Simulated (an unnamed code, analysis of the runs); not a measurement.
# Scatterers in a linear Sn chain, part 4 of 5

Which defect blocks the current most, and in which spin?

unnamed code; DFT PBEsol, plane waves, PAW; relaxation of a chain's period (the session's first sound run).

So far, conductance of the junction (G₀): step 5 (transmission, 12 atoms, defect one Sn replaced by Ag) 1.30.

## 8. Transmission, 12 atoms, defect one Sn replaced by Be

This step: DFT PBEsol, plane waves, PAW; transmission of a junction in a chain (unnamed code).

The transmission is computed for this geometry in the same way.

Input file input.yaml:

```yaml
crystal:
  lattice:
    - [7.5, 0.0, 0.0]
    - [0.0, 7.5, 0.0]
    - [0.0, 0.0, 31.5719294596]
  atoms:
    - { symbol: Sn, position: [0.5, 0.5, 0.0] }
    - { symbol: Sn, position: [0.5, 0.5, 0.085376287] }
    - { symbol: Sn, position: [0.5, 0.5, 0.170752575] }
    - { symbol: Sn, position: [0.5, 0.5, 0.256128862] }
    - { symbol: Sn, position: [0.5, 0.5, 0.3447062825] }
    - { symbol: Sn, position: [0.5, 0.5, 0.4274226353] }
    - { symbol: Be, position: [0.5, 0.5, 0.5] }
    - { symbol: Sn, position: [0.5, 0.5, 0.5725773647] }
    - { symbol: Sn, position: [0.5, 0.5, 0.6552937175] }
    - { symbol: Sn, position: [0.5, 0.5, 0.743871138] }
    - { symbol: Sn, position: [0.5, 0.5, 0.829247425] }
    - { symbol: Sn, position: [0.5, 0.5, 0.914623713] }
kpoints:
  mp_grid: { grid: [1, 1, 4] }
scf:
  occupations: { method: fermi_dirac, width: 0.05 }
hamiltonian:
  xc: pbesol
output:
  transmission:
    e_range: [-2, 2]
    de: 0.035
    kmesh: [1, 1]
    reduced_basis: true
    leads: [[11, 0]]
  dos: { projected: true, e_range: [-4, 3] }
  write_potential: true
  write_density: true
  volumetric_format: npy
```

Started as:

```
dft run input.yaml --threads 4 --pin off --max-ram 8192MiB --backend cpu --events-out ev --progress --plain --runs-dir out
```

Numbers of over 12 decimals in the logs are rounded to 6 here.

The program printed:

```text
[...]
Crystal: 12 atoms, lattice volume = 1775.921 Å³
Basis set: ecut = 420 eV, 34681 PW (Γ)
Bands: 94, of which v1, the nominal top of the filled ones, is band 78 counted from 1 (77 counted from 0)
Symmetry: 16 space group operations
[...]
k-points: 3 of 4
[...]
SCF iter   1: F=—  HF=-65518.294284 eV  |F-HF|=—  |Δ(HF+E_count)|=         —  Δρ=2.92e-3  dr2=3.60e-1  ethr=1.77e-3  ⟨swp⟩=7.0  Hψ=1105  notcnv=0
[...]
SCF iter   9: F=-65518.246869 eV  HF=-65518.246869 eV  |F-HF|=3.46e-9  |Δ(HF+E_count)|=   8.57e-9  Δρ=6.16e-7  dr2=1.52e-8  ethr=6.41e-11  ⟨swp⟩=12.7  Hψ=1086  notcnv=0
SCF 1 converged in 9 iterations: F = -65518.246869 eV  dr2 = 1.52e-8
[...]
transmission: 40 of 240 steps passed
transmission: 80 of 240 steps passed
[...]
transmission: 240 of 240 steps passed
[...]
SCF converged after 9 iterations
Free energy (F): -65518.246869 eV
[...]
Internal energy: -65518.136885 eV  (E = F + TS)
E sigma→0 (E₀):  -65518.191877 eV
Entropy (-TS):   -0.109984 eV (-9.165 meV/atom)
Fermi energy:    -1.881373 eV
[...]
--- Band table (eV) ---
  k-point 0: bands = [... 74 lower, -2.4381, -2.1063, -2.1063, -1.9965, -1.9965, -1.7280, -1.3252, -1.3252, ... 12 higher]
  k-point 1: bands = [... 74 lower, -2.4534, -2.2091, -2.2091, -1.8801, -1.8801, -1.4815, -1.4567, -1.4567, ... 12 higher]
  k-point 2: bands = [... 74 lower, -2.3730, -2.3086, -2.3086, -1.7671, -1.7671, -1.5827, -1.5827, -1.2333, ... 12 higher]
--- Transmission ---
  basis      : 497 plane waves across, 40 finite elements along
  points     : 1, standing for a mesh of 1 x 1
[...]
filled         : 19.8 meV over the level at which it is neutral
    channels       : 3.000000e0 a spin
[...]
junction   : crystal 0 to crystal 0, 0.65 to 29.53 Å
    transmission   : 1.707146e0 a spin
[...]
conductance    : 2.3452e14 S/m² at 300 K (2.3444e14 on every other energy)
[...]
resistance     : 1.8441e-3 Ω µm² beyond half of each lead's own
```

Run time: 41 s. Hardware: 4 threads of AMD EPYC 7B13 (Zen 3), shared host; peak memory 2.9 GiB.

Numbers from this step:

```
energy at zero smearing                                      : -65518.1919 eV
transmission at the energy nearest the Fermi level, one spin : 1.707
step of the lead's Hamiltonian                               : 40.5 meV
conductance of the junction                                  : 1.703 G₀
```

Table of transmission, one spin by energy, zero at the Fermi level:

| energy (eV) | transmission, one spin |
| --- | --- |
| -2.000 | 0.394 |
| -1.895 | 0.392 |
| -1.790 | 0.391 |
| -1.685 | 0.390 |
| -1.615 | 0.389 |
| -1.510 | 0.389 |
| -1.405 | 0.388 |
| -1.300 | 0.387 |
| -1.195 | 0.386 |
| -1.090 | 0.384 |
| -0.985 | 0.382 |
| -0.915 | 0.380 |
| -0.810 | 0.664 |
| -0.705 | 1.40 |
| -0.600 | 1.93 |
| -0.495 | 2.05 |
| -0.390 | 2.01 |
| -0.285 | 1.94 |
| -0.215 | 1.88 |
| -0.110 | 1.80 |
| -0.005 | 1.71 |
| 0.100 | 1.61 |
| 0.205 | 1.53 |
| 0.310 | 1.47 |
| 0.415 | 1.43 |
| 0.485 | 1.43 |
| 0.590 | 1.46 |
| 0.695 | 1.53 |
| 0.800 | 1.63 |
| 0.905 | 1.76 |
| 1.010 | 1.90 |
| 1.115 | 2.04 |
| 1.185 | 2.11 |
| 1.290 | 2.20 |
| 1.395 | 2.26 |
| 1.500 | 2.30 |
| 1.605 | 2.32 |
| 1.710 | 2.33 |
| 1.815 | 2.33 |
| 1.885 | 2.32 |

Open channels of the lead, one spin against energy, zero at the Fermi level:

energy (eV), open channels of the lead, one spin and a bar from the least value:
```
   -2.000       1.00 
   -1.790       1.00 
   -1.615       1.00 
   -1.405       1.00 
   -1.195       1.00 
   -0.985       1.00 
   -0.810       3.00 ##############################
   -0.600       3.00 ##############################
   -0.390       3.00 ##############################
   -0.215       3.00 ##############################
   -0.005       3.00 ##############################
    0.205       3.00 ##############################
    0.415       3.00 ##############################
    0.590       3.00 ##############################
    0.800       3.00 ##############################
    1.010       3.00 ##############################
    1.185       3.00 ##############################
    1.395       3.00 ##############################
    1.605       3.00 ##############################
    1.815       3.00 ##############################
```

Projected DOS an atom over height of the atomic layer and energy from the Fermi level. Layers: Sn Sn Sn Sn Sn Sn Be Sn Sn Sn Sn Sn (hydrogen named only where alone); broadened by a Gaussian of 0.15 eV, since few k-points sample the long cell.

Ten even steps from '0' (0.00 states/eV) to '9' (2.52 states/eV), each cell a mean:
```
133142024133
313222022231
413232023231
242423032424
262625052626
423425052432
434336063343
455368086355
777899099877
888765056788
222110001122
000000000000
000000000000
001111011110
000000000000
000000000000
111111011111
111111011111
000000000000
000000000000
000000000000
222211011222
```
Columns: height of the atomic layer (Å) from 0 to 28.9 (not evenly spaced); rows upwards: energy from the Fermi level (eV) from -3.98 to 1.47.

The conductance is 1.70 G₀, with 3 channels a spin open in the lead. The lead's Hamiltonian steps by 40.5 meV, which the program calls too much for a lead.

## 9. Landauer integrals, 12 atoms (run 2)

This step: Landauer integrals over the computed T(E), interpolated linearly between its energies (analysis of the runs above).

Numbers from this step:

* conductance at 300 K, interpolated from T(E): 1.703 G₀
* thermopower at 300 K: 3.807 μV/K
* Lorenz number over L0: 0.9987

T(E) held rigid; rough near sharp steps of T(E). Table of conductance at 300 K by shift of the leads' level:

| shift of the leads' level (eV) | conductance at 300 K (G₀) |
| --- | --- |
| -1.65 | 0.390 |
| -1.55 | 0.389 |
| -1.45 | 0.389 |
| -1.40 | 0.388 |
| -1.30 | 0.387 |
| -1.20 | 0.386 |
| -1.10 | 0.384 |
| -1.05 | 0.383 |
| -0.95 | 0.392 |
| -0.85 | 0.554 |
| -0.75 | 1.07 |
| -0.65 | 1.70 |
| -0.60 | 1.89 |
| -0.50 | 2.03 |
| -0.40 | 2.01 |
| -0.30 | 1.95 |
| -0.20 | 1.87 |
| -0.15 | 1.83 |
| -0.05 | 1.75 |
| 0.05 | 1.66 |
| 0.15 | 1.57 |
| 0.20 | 1.54 |
| 0.30 | 1.47 |
| 0.40 | 1.44 |
| 0.50 | 1.44 |
| 0.60 | 1.47 |
| 0.65 | 1.50 |
| 0.75 | 1.58 |
| 0.85 | 1.69 |
| 0.95 | 1.82 |
| 1.05 | 1.95 |
| 1.10 | 2.02 |
| 1.20 | 2.12 |
| 1.30 | 2.21 |
| 1.40 | 2.26 |
| 1.45 | 2.28 |
| 1.55 | 2.31 |
| 1.65 | 2.32 |

T(E) held rigid; rough near sharp steps of T(E). Thermopower at 300 K against shift of the leads' level:

| shift of the leads' level (eV) | thermopower at 300 K (μV/K) |
| --- | --- |
| -1.65 | 0.104 |
| -1.55 | 0.102 |
| -1.40 | 0.154 |
| -1.30 | 0.216 |
| -1.20 | 0.292 |
| -1.10 | 0.307 |
| -0.95 | -9.47 |
| -0.85 | -43.8 |
| -0.75 | -44.0 |
| -0.65 | -20.6 |
| -0.50 | -1.52 |
| -0.40 | 1.72 |
| -0.30 | 2.71 |
| -0.15 | 3.29 |
| -0.05 | 3.66 |
| 0.05 | 3.88 |
| 0.15 | 3.69 |
| 0.30 | 2.38 |
| 0.40 | 0.929 |
| 0.50 | -0.771 |
| 0.65 | -3.26 |
| 0.75 | -4.52 |
| 0.85 | -5.24 |
| 0.95 | -5.30 |
| 1.10 | -4.32 |
| 1.20 | -3.29 |
| 1.30 | -2.27 |
| 1.40 | -1.44 |
| 1.55 | -0.639 |
| 1.65 | -0.292 |

The two levels move by half the bias each and T(E) is held rigid. Table of current from the zero-bias T(E) by bias:

| bias (V) | current from the zero-bias T(E) (μA) |
| --- | --- |
| 0.000 | 0 |
| 0.100 | 13.2 |
| 0.200 | 26.4 |
| 0.300 | 39.6 |
| 0.400 | 52.8 |
| 0.500 | 66.0 |
| 0.600 | 79.2 |
| 0.700 | 92.5 |
| 0.800 | 106 |
| 0.900 | 119 |
| 1.000 | 133 |
| 1.100 | 146 |
| 1.200 | 159 |
| 1.300 | 172 |
| 1.400 | 184 |
| 1.500 | 195 |
| 1.600 | 205 |
| 1.700 | 214 |
| 1.800 | 222 |
| 1.900 | 231 |
| 2.000 | 239 |

The thermopower is 3.81 μV/K. The Lorenz ratio is 1.00, where the Wiedemann-Franz law gives 1. Moving the level by up to 0.1 eV either way gives 3.5 to 3.9 μV/K.

## 10. Relaxing the junction, 13 atoms, defect H placed at the side, bridge site

This step: DFT PBEsol, plane waves, PAW; relaxation of a junction in a chain, ends held (unnamed code).

System of this step: linear Sn chain, H placed at the side, bridge site. The cell holds 13 atoms: 12 Sn and 1 H. Cell: a = 7.500 Å, b = 7.500 Å, c = 32.346 Å, α = 90.0°, β = 90.0°, γ = 90.0°. Regions: held atoms, 7 atoms (7 Sn); free atoms, 6 atoms (5 Sn and 1 H). Vacuum lies along a and b. The structure's axis is c.

6 atoms at the defect are free to relax, while 7 stay where the perfect chain has them, so that the ends still repeat as a lead.

Input file input.yaml:

```yaml
crystal:
  lattice:
    - [7.5, 0.0, 0.0]
    - [0.0, 7.5, 0.0]
    - [0.0, 0.0, 32.3459294596]
  atoms:
    - { symbol: Sn, position: [0.5, 0.5, 0.0] }
    - { symbol: Sn, position: [0.5, 0.5, 0.083333333] }
    - { symbol: Sn, position: [0.5, 0.5, 0.166666667] }
    - { symbol: Sn, position: [0.5, 0.5, 0.25] }
    - { symbol: Sn, position: [0.5, 0.5, 0.333333333] }
    - { symbol: Sn, position: [0.5, 0.5, 0.416666667] }
    - { symbol: Sn, position: [0.5, 0.5, 0.5] }
    - { symbol: Sn, position: [0.5, 0.5, 0.583333333] }
    - { symbol: Sn, position: [0.5, 0.5, 0.666666667] }
    - { symbol: Sn, position: [0.5, 0.5, 0.75] }
    - { symbol: Sn, position: [0.5, 0.5, 0.833333333] }
    - { symbol: Sn, position: [0.5, 0.5, 0.916666667] }
    - { symbol: H, position: [0.5, 0.636504145, 0.539964843] }
kpoints:
  mp_grid: { grid: [1, 1, 2] }
scf:
  occupations: { method: fermi_dirac, width: 0.05 }
hamiltonian:
  xc: pbesol
relax:
  constraints: [{ sites: [0, 1, 2, 3, 9, 10, 11] }]
  f_tol: 0.03
  max_steps: 40
```

The program printed:

```text
[...]
Crystal: 13 atoms, lattice volume = 1819.459 Å³
Basis set: ecut = 420 eV, 35557 PW (Γ), exchange–correlation on 108×108×450 points (8 copies of the dense FFT grid, shifted against one another)
Bands: 102, of which v1, the nominal top of the filled ones, is band 85 counted from 1 (84 counted from 0)
Symmetry: 2 space group operations
[...]
k-points: 2
[...]
SCF iter   1: F=—  HF=-71393.273985 eV  |F-HF|=—  |Δ(HF+E_count)|=         —  Δρ=2.75e-3  dr2=4.72e-1  ethr=1.77e-3  ⟨swp⟩=6.0  Hψ=770  notcnv=0
[...]
SCF iter   6: F=-71393.224268 eV  HF=-71393.224265 eV  |F-HF|=3.71e-6  |Δ(HF+E_count)|=   6.28e-6  Δρ=1.33e-5  dr2=5.82e-6  ethr=1.33e-8  ⟨swp⟩=4.0  Hψ=810  notcnv=0
SCF 1 converged in 6 iterations: F = -71393.224268 eV  dr2 = 5.82e-6
[...]
relax step   1: F+E_penalty+E_count = -71393.22426828 eV  Δ(F+E_penalty+E_count) = +0.000e0 eV  max|allowed force component| = 3.515e0 eV/Å  Δτ_max = 0.0000 Å  (6 SCF iters, dr2 threshold 2.25e-5 eV, accepted)
[...]
SCF iter   6: F=-71393.939992 eV  HF=-71393.939994 eV  |F-HF|=2.11e-6  |Δ(HF+E_count)|=   1.14e-5  Δρ=9.65e-6  dr2=3.53e-6  ethr=5.64e-8  ⟨swp⟩=5.0  Hψ=625  notcnv=0
SCF 2 converged in 6 iterations: F = -71393.939992 eV  dr2 = 3.53e-6
[...]
relax step   2: F+E_penalty+E_count = -71393.93999163 eV  Δ(F+E_penalty+E_count) = -7.157e-1 eV  max|allowed force component| = 8.560e-1 eV/Å  Δτ_max = 0.1960 Å  (6 SCF iters, dr2 threshold 1.00e-4 eV, accepted)
SCF iter   1: F=—  HF=-71394.022040 eV  |F-HF|=—  |Δ(HF+E_count)|=         —  Δρ=1.56e-3  dr2=2.13e-1  ethr=1.42e-3  ⟨swp⟩=5.0  Hψ=646  notcnv=0  defer=5
[...]
SCF iter   5: F=-71394.005964 eV  HF=-71394.005974 eV  |F-HF|=1.03e-5  |Δ(HF+E_count)|=   4.39e-5  Δρ=2.41e-5  dr2=2.20e-5  ethr=2.71e-8  ⟨swp⟩=4.0  Hψ=811  notcnv=0
SCF 3 converged in 5 iterations: F = -71394.005964 eV  dr2 = 2.20e-5
relax step   3: F+E_penalty+E_count = -71394.00596421 eV  Δ(F+E_penalty+E_count) = -6.597e-2 eV  max|allowed force component| = 5.717e-1 eV/Å  Δτ_max = 0.1927 Å  (5 SCF iters, dr2 threshold 4.58e-5 eV, accepted)
[... from here on, the SCF cycles and remarks between the steps are left out ...]
relax step   4: F+E_penalty+E_count = -71394.11420030 eV  Δ(F+E_penalty+E_count) = -1.082e-1 eV  max|allowed force component| = 1.807e-1 eV/Å  Δτ_max = 0.1922 Å  (5 SCF iters, dr2 threshold 2.04e-5 eV, accepted)
relax step   5: F+E_penalty+E_count = -71394.23431818 eV  Δ(F+E_penalty+E_count) = -1.201e-1 eV  max|allowed force component| = 2.588e-1 eV/Å  Δτ_max = 0.1976 Å  (6 SCF iters, dr2 threshold 3.26e-6 eV, accepted)
relax step   6: F+E_penalty+E_count = -71394.35403599 eV  Δ(F+E_penalty+E_count) = -1.197e-1 eV  max|allowed force component| = 2.273e-1 eV/Å  Δτ_max = 0.2000 Å  (6 SCF iters, dr2 threshold 6.69e-6 eV, accepted)
relax step   7: F+E_penalty+E_count = -71394.38925422 eV  Δ(F+E_penalty+E_count) = -3.522e-2 eV  max|allowed force component| = 1.040e-1 eV/Å  Δτ_max = 0.1926 Å  (5 SCF iters, dr2 threshold 3.98e-5 eV, accepted)
relax step   8: F+E_penalty+E_count = -71394.39246089 eV  Δ(F+E_penalty+E_count) = -3.207e-3 eV  max|allowed force component| = 5.472e-2 eV/Å  Δτ_max = 0.1123 Å  (6 SCF iters, dr2 threshold 2.26e-6 eV, accepted)
relax step   9: F+E_penalty+E_count = -71394.40205553 eV  Δ(F+E_penalty+E_count) = -9.595e-3 eV  max|allowed force component| = 4.745e-2 eV/Å  Δτ_max = 0.1272 Å  (7 SCF iters, accepted)
relax step  10: F+E_penalty+E_count = -71394.41435888 eV  Δ(F+E_penalty+E_count) = -1.230e-2 eV  max|allowed force component| = 5.175e-2 eV/Å  Δτ_max = 0.1981 Å  (7 SCF iters, accepted)
relax step  11: F+E_penalty+E_count = -71394.41996846 eV  Δ(F+E_penalty+E_count) = -5.610e-3 eV  max|allowed force component| = 5.198e-2 eV/Å  Δτ_max = 0.1971 Å  (6 SCF iters, dr2 threshold 2.01e-6 eV, accepted)
relax step  12: F+E_penalty+E_count = -71394.41984255 eV  Δ(F+E_penalty+E_count) = +1.259e-4 eV  max|allowed force component| = 9.136e-2 eV/Å  Δτ_max = 0.1867 Å  (6 SCF iters, dr2 threshold 2.70e-6 eV, rejected (line search))
relax step  13: F+E_penalty+E_count = -71394.41996866 eV  Δ(F+E_penalty+E_count) = -1.973e-7 eV  max|allowed force component| = 5.207e-2 eV/Å  Δτ_max = 0.0000 Å  (7 SCF iters, accepted)
relax step  14: F+E_penalty+E_count = -71394.41985295 eV  Δ(F+E_penalty+E_count) = +1.157e-4 eV  max|allowed force component| = 9.149e-2 eV/Å  Δτ_max = 0.1867 Å  (6 SCF iters, dr2 threshold 2.71e-6 eV, rejected (line search))
relax step  15: F+E_penalty+E_count = -71394.42437465 eV  Δ(F+E_penalty+E_count) = -4.406e-3 eV  max|allowed force component| = 2.082e-2 eV/Å  Δτ_max = 0.0934 Å  (7 SCF iters, accepted)
relax step  16: F+E_penalty+E_count = -71394.42600441 eV  Δ(F+E_penalty+E_count) = -1.630e-3 eV  max|allowed force component| = 3.465e-2 eV/Å  Δτ_max = 0.0964 Å  (7 SCF iters, accepted)
relax step  17: F+E_penalty+E_count = -71394.42696273 eV  Δ(F+E_penalty+E_count) = -9.583e-4 eV  max|allowed force component| = 4.832e-2 eV/Å  Δτ_max = 0.1071 Å  (7 SCF iters, accepted)
relax step  18: F+E_penalty+E_count = -71394.42727070 eV  Δ(F+E_penalty+E_count) = -3.080e-4 eV  max|allowed force component| = 1.651e-2 eV/Å  Δτ_max = 0.0241 Å  (4 SCF iters, dr2 threshold 2.34e-6 eV, accepted)
[...]
SCF iter   4: F=-71394.427271 eV  HF=-71394.427271 eV  |F-HF|=7.48e-9  |Δ(HF+E_count)|=   3.52e-9  Δρ=7.97e-7  dr2=1.45e-8  ethr=5.92e-11  ⟨swp⟩=4.0  Hψ=599  notcnv=0
SCF 19 converged in 4 iterations: F = -71394.427271 eV  dr2 = 1.45e-8
relax step  19: F+E_penalty+E_count = -71394.42727134 eV  Δ(F+E_penalty+E_count) = -6.310e-7 eV  max|allowed force component| = 1.648e-2 eV/Å  Δτ_max = 0.0000 Å  (4 SCF iters, accepted)
SCF converged after 4 iterations
Free energy (F): -71394.427271 eV
[...]
Internal energy: -71394.336436 eV  (E = F + TS)
E sigma→0 (E₀):  -71394.381854 eV
Entropy (-TS):   -0.090835 eV (-6.987 meV/atom)
Fermi energy:    -1.671732 eV
[...]
--- Forces (eV/Å), atoms counted from 1 ---
  atom   1  Sn     0.00000000    -0.02913974     0.04391461
  atom   2  Sn     0.00000000     0.04035954     0.20769792
  atom   3  Sn     0.00000000     0.00044731    -0.11362201
  atom   4  Sn     0.00000000    -0.03859470     0.58754988
  atom   5  Sn     0.00000000     0.00410546    -0.00099380
  atom   6  Sn     0.00000000    -0.00104752    -0.00574660
  atom   7  Sn     0.00000000    -0.00392911    -0.01493591
  atom   8  Sn     0.00000000    -0.00939657     0.01560420
  atom   9  Sn     0.00000000    -0.00565348     0.00887563
  atom  10  Sn     0.00000000    -0.05020362    -0.38542401
  atom  11  Sn     0.00000000     0.00763010    -0.31404959
  atom  12  Sn     0.00000000     0.06894562    -0.02553513
  atom  13  H      0.00000000     0.01648029    -0.00338628
  max |Σ_I F_I| component: 5.11e-5 eV/Å
--- Relaxed structure (19 steps of the walk, 17 accepted, 0 SCFs on fresh bases) ---
  F+E_penalty+E_count = -71394.42727134 eV   max|allowed force component| = 1.648e-2 eV/Å
  atoms:
    - { symbol: Sn, position: [0.5, 0.5, 0.0] }
    - { symbol: Sn, position: [0.5, 0.5, 0.083333333] }
    - { symbol: Sn, position: [0.5, 0.5, 0.166666667] }
    - { symbol: Sn, position: [0.5, 0.5, 0.25] }
    - { symbol: Sn, position: [0.5, 0.558382, 0.337308] }
    - { symbol: Sn, position: [0.5, 0.590332, 0.422632] }
    - { symbol: Sn, position: [0.5, 0.440606, 0.507458] }
    - { symbol: Sn, position: [0.5, 0.448820, 0.593568] }
    - { symbol: Sn, position: [0.5, 0.648119, 0.671406] }
    - { symbol: Sn, position: [0.5, 0.5, 0.750000] }
    - { symbol: Sn, position: [0.5, 0.5, 0.833333333] }
    - { symbol: Sn, position: [0.5, 0.5, 0.916667] }
    - { symbol: H, position: [0.5, 0.634904, 0.550087] }
```

The job ended after 74 s (4 threads; peak memory 2.3 GiB).

The steps of the relaxation:

| step | energy less that of the first step (eV) | largest force component (eV/Å) |
| --- | --- | --- |
| 1 | 0.0000 | 3.5145 |
| 2 | -0.7157 | 0.8560 |
| 3 | -0.7817 | 0.5717 |
| 4 | -0.8899 | 0.1807 |
| 5 | -1.0100 | 0.2588 |
| 6 | -1.1298 | 0.2273 |
| 7 | -1.1650 | 0.1040 |
| 8 | -1.1682 | 0.0547 |
| 9 | -1.1778 | 0.0474 |
| 10 | -1.1901 | 0.0517 |
| 11 | -1.1957 | 0.0520 |
| 12 | -1.1956 | 0.0914 |
| 13 | -1.1957 | 0.0521 |
| 14 | -1.1956 | 0.0915 |
| 15 | -1.2001 | 0.0208 |
| 16 | -1.2017 | 0.0346 |
| 17 | -1.2027 | 0.0483 |
| 18 | -1.2030 | 0.0165 |
| 19 | -1.2030 | 0.0165 |

Relaxation steps 12, 14 were tried and not accepted.

The run keeps the 2 symmetry operations that it works with, so distortions that break them were not tested.

The atoms that moved most (Å):

| atom | dx | dy | dz | length |
| --- | --- | --- | --- | --- |
| Sn9 | 0.000 | 1.111 | 0.153 | 1.121 |
| Sn6 | 0.000 | 0.677 | 0.193 | 0.704 |
| Sn8 | 0.000 | -0.384 | 0.331 | 0.507 |
| Sn7 | 0.000 | -0.445 | 0.241 | 0.507 |
| Sn5 | 0.000 | 0.438 | 0.129 | 0.456 |
| H13 | 0.000 | -0.012 | 0.327 | 0.328 |

Numbers from this step:

```yaml
energy_at_zero_smearing: -71394.3819 eV
```

The largest force component on a free atom ends at 0.016 eV/Å, under the limit of 0.03. H ends nearest to Sn at 1.98 Å and Sn at 2.01 Å. 5 atoms of the wire itself, hydrogen apart, moved by over 0.45 Å, up to 1.12 Å.

(Continued in part 5 of 5.)

[Logs are printed without paths, hosts, clocks, repeated set-up lines and the standing remarks that a program may print on its own settings, such as how far it seeks lower states.]

[Hosts, paths, dates, database ids (printed as entryN), source tags and the programs' standing remarks are cut or masked in the printed files.]
